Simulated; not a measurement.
Records of electronic-structure calculations.

**Simulated STM of Pb(221)**

The cell holds 11 atoms: 11 Pb. Cell: a = 3.500 Å, b = 10.501 Å, c = 25.250 Å, α = 90.0°, β = 90.0°, γ = 90.0°. Vacuum lies along c.

```xyz
11
Lattice="3.5002 0.0000 0.0000 0.0000 10.5005 0.0000 0.0000 0.0000 25.2500" Properties=species:S:1:pos:R:3
Pb    1.7501    8.7504    8.5000
Pb    0.0000    1.1667    9.3250
Pb    1.7501    4.0835   10.1500
Pb    0.0000    6.9783   10.8630
Pb    1.7501    9.8822   11.7065
Pb    0.0000    2.3679   12.5579
Pb    1.7501    5.3031   13.4218
Pb    0.0000    8.2134   14.3145
Pb    1.7501    0.6557   14.9214
Pb    0.0000    3.5530   15.8708
Pb    1.7501    6.3271   16.5936
```

* method: plane-wave DFT, PBE-D3(BJ), built-in PAW; Tersoff-Hamann images (and 3 further levels or steps)
* program: unnamed code
* settings of one run: cutoff 420 eV, 18×6×1 k-mesh, Fermi-Dirac occupations, smearing width 0.05 eV, surface Pb(221), biases (-0.05, -0.4, -1.2, 0.05, 0.4, 1.2) V, heights (2.5, 4) Å
* cost: 6 runs, 7.8 min in all on 4 threads of Intel Xeon Platinum 8488C (Sapphire Rapids), shared host (the runs of this entry)
* notes: The program’s warnings: xc potential rough in thin density. Windows of 0.1 eV or less hold few states of the mesh, so their images are sensitive to sampling. The in-plane cell was held at the value typed in, not relaxed. Spin-orbit coupling is left out, which matters for the bands of elements this heavy.
* work function: 3.77 eV
* filled states, sample bias -0.05 V, setpoint the mean density at 4 Å: corrugation 2.1 Å, highest 1.1 Å off the nearest upper atom (Pb)
* filled states, sample bias -0.4 V, setpoint the mean density at 2.5 Å: corrugation 1.5 Å, highest over Pb
* filled states, sample bias -0.4 V, setpoint the mean density at 4 Å: corrugation 1.0 Å, highest over Pb
* filled states, sample bias -1.2 V, setpoint the mean density at 4 Å: corrugation 1.4 Å, highest over Pb
* empty states, sample bias +0.05 V, setpoint the mean density at 4 Å: corrugation 1.8 Å, highest over Pb
* empty states, sample bias +0.4 V, setpoint the mean density at 4 Å: corrugation 1.4 Å, highest over Pb
* empty states, sample bias +1.2 V, setpoint the mean density at 4 Å: corrugation 1.5 Å, highest over Pb

The bright spots lie over a site between the upper atoms or, by bias and height, over Pb in the filled states and over Pb in the empty states, with corrugations from 1.0 to 2.1 Å. Between 3 and 5 Å the density falls as exp(−2κz) with κ from 0.96 to 1.11 Å⁻¹, so the current drops by a factor of 6.8 to 9.2 per ångström.

[Logs are printed without paths, hosts, clocks, repeated set-up lines and the standing remarks that a program may print on its own settings, such as how far it seeks lower states.]

[Hosts, paths, dates, database ids (printed as entryN), source tags and the programs' standing remarks are cut or masked in the printed files.]
